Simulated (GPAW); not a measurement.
# 1T-TaSSe monolayer: work function by functional and basis, part 2 of 2

How far do functional and basis move the work function of 1T-TaSSe monolayer?

GPAW 26.7.0; GPAW, PAW setups; layer in a repeated cell with vacuum, relaxation of atoms and in-plane cell (the session's first sound run).

So far, upper work function (eV): step 3 (the slab's potential, PBE, GPAW) 5.11; step 5 (self-consistent run: xc = "LDA") 5.36; step 6 (OptPBE vdW: xc = "optPBE-vdW", GPAW, PAW setups, GPAW) 5.33; step 7 (self-consistent run: xc = "RPBE") 5.02; step 8 (self-consistent run: xc = "vdW-DF2", GPAW, PAW setups, GPAW) 5.44.

**9. Real-space grid: mode = "fd"**

Level of this step: GPAW, PAW setups; slab in vacuum (GPAW).

A real-space grid is a second complete basis, so it checks the plane-wave result.

Input file run.py:

```python
import json
import numpy as np
from ase import Atoms
from gpaw import GPAW

slab = Atoms(
    ['Se', 'Ta', 'S'],
    positions=[
        [1.72066, 0.99342, 8.00000],
        [0.00000, -0.00000, 9.69884],
        [0.00000, 1.98684, 11.18643]],
    cell=[[3.44131, 0.0, 0.0], [-1.72066, 2.98027, 0.0], [0.0, 0.0, 19.1864]],
    pbc=[True, True, False])

slab.calc = GPAW(mode='fd', h=0.18, xc='PBE', kpts={'size': (9, 9, 1), 'gamma': True},
                 occupations={'name': 'fermi-dirac', 'width': 0.05}, nbands='160%',
                 convergence={'density': 1e-05}, maxiter=200,
                 poissonsolver={'dipolelayer': 'xy'},
                 symmetry={'tolerance': 1e-3}, txt='slab.txt')
result = {}
energy = slab.get_potential_energy()
fermi = slab.calc.get_fermi_level()
v = slab.calc.get_electrostatic_potential().mean((0, 1)) - fermi
n = slab.calc.get_pseudo_density().mean((0, 1))
L = slab.cell[2, 2]
z = np.arange(len(v)) * L / len(v)
low, high = slab.positions[:, 2].min(), slab.positions[:, 2].max()
below, above = np.interp([low - 5.8, high + 5.8], z, v)
slopes = [np.interp(x, z, np.gradient(v, z)) for x in (low - 5.8, high + 5.8)]
eps = np.array([[slab.calc.get_eigenvalues(k, s) for k in range(len(slab.calc.get_ibz_k_points()))]
                for s in range(slab.calc.get_number_of_spins())]) - fermi
top, bottom = eps[eps < 0].max(), eps[eps > 0].min()
dipole = slab.get_dipole_moment()[2]
print(f'energy {energy:.4f} eV, Fermi level {fermi:.4f} eV, dipole {dipole:.5f} e A')
print(f'potential 5.8 A off the faces, from the Fermi level: lower {below:.4f} eV, upper {above:.4f} eV')
print(f'slope of the potential there: lower {slopes[0]:.5f}, upper {slopes[1]:.5f} eV/A')
print(f'nearest levels on the mesh: {top:.4f} and {bottom:.4f} eV')
print('magnetic moment', round(slab.get_magnetic_moment(), 3))
result.update(energy=energy, fermi=fermi, dipole=dipole, below=below, above=above, slopes=slopes, edges=[top, bottom],
              z=z.tolist(), v=v.tolist(), n=n.tolist(), positions=slab.positions.tolist(),
              forces=slab.get_forces(apply_constraint=False).tolist(), moments=slab.get_magnetic_moments().tolist())
json.dump(result, open('result.json', 'w'))
```

The run is started by

```sh
$ OMP_NUM_THREADS=1 OPENBLAS_NUM_THREADS=1 python run.py
```

Output:

```text
energy -20.1203 eV, Fermi level -4.9214 eV, dipole -0.02139 e A
potential 5.8 A off the faces, from the Fermi level: lower 4.7328 eV, upper 5.1100 eV
slope of the potential there: lower -0.00001, upper 0.00000 eV/A
nearest levels on the mesh: -0.1577 and 0.0230 eV
magnetic moment 0.0
```

The job ended after 53 s (1 thread of Arm Neoverse V1, shared host; peak memory 0.35 GiB).

This step gave:

```yaml
dipole_along_the_normal: -0.02139 e·Å
levels_nearest_the_fermi_level_on_the_mesh: -0.1577, 0.02304 eV from the Fermi level
upper_work_function: 5.110 eV
lower_work_function: 4.733 eV
```

Electrostatic potential energy of an electron (without an applied field's), less the Fermi level, planar mean against z:

| z (Å) | electrostatic potential energy of an electron (without an applied field's), less the Fermi level, planar mean (eV) |
| --- | --- |
| 0.0 | 4.92 |
| 0.5 | 4.73 |
| 1.0 | 4.73 |
| 1.5 | 4.73 |
| 2.0 | 4.73 |
| 2.5 | 4.73 |
| 3.0 | 4.73 |
| 3.5 | 4.73 |
| 4.0 | 4.73 |
| 4.5 | 4.73 |
| 5.0 | 4.73 |
| 5.5 | 4.71 |
| 6.0 | 4.61 |
| 6.5 | 4.20 |
| 7.0 | 2.29 |
| 7.5 | -5.57 |
| 8.0 | -18.7 |
| 8.5 | -7.91 |
| 9.0 | -7.07 |
| 9.5 | -18.1 |
| 10.0 | -16.0 |
| 10.5 | -7.09 |
| 11.0 | -13.9 |
| 11.5 | -8.64 |
| 12.0 | 1.81 |
| 12.5 | 4.44 |
| 13.0 | 4.98 |
| 13.5 | 5.08 |
| 14.0 | 5.10 |
| 14.5 | 5.11 |
| 15.0 | 5.11 |
| 15.5 | 5.11 |
| 16.0 | 5.11 |
| 16.5 | 5.11 |
| 17.0 | 5.11 |
| 17.5 | 5.11 |
| 18.0 | 5.11 |
| 18.5 | 5.11 |
| 19.0 | 5.11 |

The upper face's work function is 5.110 eV, against 5.111 eV in the first plane-wave PBE run at this geometry.

**10. Atomic orbitals: mode = "lcao"**

Atom-centred orbitals end a few angstrom from the surface, which tests how much the density's tail matters.

Edit run.py of step 9 so:

```diff
@@ -14,4 +14,4 @@
 
-slab.calc = GPAW(mode='fd', h=0.18, xc='PBE', kpts={'size': (9, 9, 1), 'gamma': True},
-                 occupations={'name': 'fermi-dirac', 'width': 0.05}, nbands='160%',
+slab.calc = GPAW(mode='lcao', basis='dzp', h=0.18, xc='PBE', kpts={'size': (9, 9, 1), 'gamma': True},
+                 occupations={'name': 'fermi-dirac', 'width': 0.05}, nbands='120%',
                  convergence={'density': 1e-05}, maxiter=200,
```

Output:

```text
energy -19.3713 eV, Fermi level -4.8958 eV, dipole -0.02619 e A
potential 5.8 A off the faces, from the Fermi level: lower 4.6648 eV, upper 5.1267 eV
slope of the potential there: lower 0.00000, upper 0.00000 eV/A
nearest levels on the mesh: -0.1533 and 0.0222 eV
magnetic moment 0.0
```

It took 48 s on 1 thread; peak memory 0.26 GiB.

This step gave:

| Quantity | Value |
| --- | --- |
| dipole along the normal | -0.02619 e·Å |
| levels nearest the Fermi level on the mesh | -0.1533, 0.02215 eV from the Fermi level |
| upper work function | 5.127 eV |
| lower work function | 4.665 eV |

Electrostatic potential energy of an electron (without an applied field's), less the Fermi level, planar mean against z:

z (Å), electrostatic potential energy of an electron (without an applied field's), less the Fermi level, planar mean (eV) and a bar from the least value:
```
      0.0        4.9 ##############################
      0.5        4.7 #############################
      1.0        4.7 #############################
      1.5        4.7 #############################
      2.0        4.7 #############################
      2.5        4.7 #############################
      3.0        4.7 #############################
      3.5        4.7 #############################
      4.0        4.7 #############################
      4.5        4.7 #############################
      5.0        4.7 #############################
      5.5        4.7 #############################
      6.0        4.6 #############################
      6.5        4.2 #############################
      7.0        2.3 ###########################
      7.5       -5.5 #################
      8.0      -18.7 
      8.5       -8.0 #############
      9.0       -7.2 ##############
      9.5      -18.3 #
     10.0      -16.1 ###
     10.5       -7.2 ###############
     11.0      -14.0 ######
     11.5       -8.6 #############
     12.0        1.9 ##########################
     12.5        4.5 #############################
     13.0        5.0 ##############################
     13.5        5.1 ##############################
     14.0        5.1 ##############################
     14.5        5.1 ##############################
     15.0        5.1 ##############################
     15.5        5.1 ##############################
     16.0        5.1 ##############################
     16.5        5.1 ##############################
     17.0        5.1 ##############################
     17.5        5.1 ##############################
     18.0        5.1 ##############################
     18.5        5.1 ##############################
     19.0        5.1 ##############################
```

The upper face's work function is 5.127 eV, against 5.111 eV in the first plane-wave PBE run at this geometry.

**11. All levels side by side**

Times are for 1 thread of Arm Neoverse V1, shared host. Results by setting:

| no. | run | upper work function (eV) | lower work function (eV) | time | memory (GiB) |
| --- | --- | --- | --- | --- | --- |
| 1 | pw | 5.111 | 4.733 | 19 s | 0.18 |
| 2 | revPBE | 5.016 | 4.627 | 19 s | 0.18 |
| 3 | LDA | 5.362 | 5.027 | 17 s | 0.18 |
| 4 | optPBE vdW | 5.325 | 4.948 | 28 s | 0.3 |
| 5 | RPBE | 5.018 | 4.625 | 19 s | 0.18 |
| 6 | vdW DF2 | 5.438 | 5.055 | 26 s | 0.3 |
| 7 | fd | 5.110 | 4.733 | 53 s | 0.35 |
| 8 | lcao | 5.127 | 4.665 | 48 s | 0.26 |

**12. Side by side**

Results and costs are gathered.

This step: comparison of work functions, dipole and cost (GPAW 26.7.0).

Ladder, by row:

| step | code | work function, upper (eV) | work function, lower (eV) | dipole (e Å) | wall time (s) | peak memory (GiB) | threads |
| --- | --- | --- | --- | --- | --- | --- | --- |
| pw | GPAW | 5.111 | 4.733 | -0.02136 | 18.54 | 0.18 | 1 |
| revPBE | GPAW | 5.016 | 4.627 | -0.02199 | 18.54 | 0.18 | 1 |
| LDA | GPAW | 5.362 | 5.027 | -0.01896 | 16.91 | 0.18 | 1 |
| optPBE-vdW | GPAW | 5.325 | 4.948 | -0.02132 | 27.77 | 0.3 | 1 |
| RPBE | GPAW | 5.018 | 4.625 | -0.0222 | 18.82 | 0.18 | 1 |
| vdW-DF2 | GPAW | 5.438 | 5.055 | -0.02168 | 26.29 | 0.3 | 1 |
| fd | GPAW | 5.11 | 4.733 | -0.02139 | 52.69 | 0.35 | 1 |
| lcao | GPAW | 5.127 | 4.665 | -0.02619 | 48.09 | 0.26 | 1 |

**13. What came out**

- work function, upper and lower face: 5.111 and 4.733 eV
- dipole along the normal: -0.0214 e Å

**Reading.** With plane waves and PBE the work function is 5.11 eV on the upper face and 4.73 eV on the lower. The two faces differ by 0.38 eV, the step that the slab's dipole makes (e p/(ε0 A) gives 0.38 eV), so the dipole layer is needed. Over the sound runs of the table the upper face's work function spans 5.016 (revPBE) to 5.438 eV (vdW-DF2). The relaxation of atoms and cell ran in a fully periodic cell without the dipole layer, so the atoms of this polar layer felt a small spurious field. The cell holds an odd number of electrons, so without spin polarisation it must come out metallic and without a moment, whatever its true state. The layer's cell and atoms come from the relaxation; spin-orbit coupling and temperature are left out.

[Logs are printed without paths, hosts, clocks, repeated set-up lines and the standing remarks that a program may print on its own settings, such as how far it seeks lower states.]

[Hosts, paths, dates, database ids (printed as entryN), source tags and the programs' standing remarks are cut or masked in the printed files.]
